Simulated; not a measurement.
The compound is MnO2 (1T sheet).

The cell holds 3 atoms: 1 Mn and 2 O. Cell: a = 2.735 Å, b = 2.735 Å, c = 28.557 Å, α = 90.0°, β = 90.0°, γ = 120.0°. Vacuum lies along c.

```
Mn O
1.0
     0.00000   -1.93378    1.93378
     1.93378    0.00000   -1.93378
    16.48761   16.48761   16.48761
Mn O
1 2
Direct
  0.00000 0.00000 0.32179
  0.33333 0.66667 0.35670
  0.66667 0.33333 0.28687
```

The structure was relaxed with PBEsol. The structure was generated from a model, not taken from a measurement. The runs that relaxed it are not among those shown. The program's search for lower electronic states was switched off, so nothing shows that the state found is the lowest. PAW set soft_2, made with PBE.

A constrained-RPA run (non-magnetic PBEsol; Mn d, bands v2 to c3, 6×6×1 mesh, medium accuracy) builds 5 functions on bands 4.4 eV wide, with 3.0 electrons in the window. The bare on-site interaction is 17.4 eV and the bare J 0.55 eV.

Q: What U and J survive the screening?

On the Mn d shell, U = 4.52 eV (26 % of the bare value), U′ = 3.65 eV, J = 0.41 eV.

The parent state is non-magnetic and the interaction static (zero frequency); U depends on the window and the orbitals, so it belongs to this model alone.

Run time: 81 s on 4 threads of Arm Neoverse V1, shared host (SCF and constrained RPA, PBEsol, MnO2, 3 atoms, k-mesh 12×12×1, cutoff 420 eV, screening k-mesh 6×6×1).

[Paths, hosts, dates, memory and timing lines, banners, echoed tables and standing remarks are left out of the program output.]

[Logs are printed without paths, hosts, clocks, repeated set-up lines and the standing remarks that a program may print on its own settings, such as how far it seeks lower states.]

[Runs of the session that timed out or met a known fault of the program may be left out.]

[Hosts, paths, dates, database ids (printed as entryN), source tags and the programs' standing remarks are cut or masked in the printed files.]
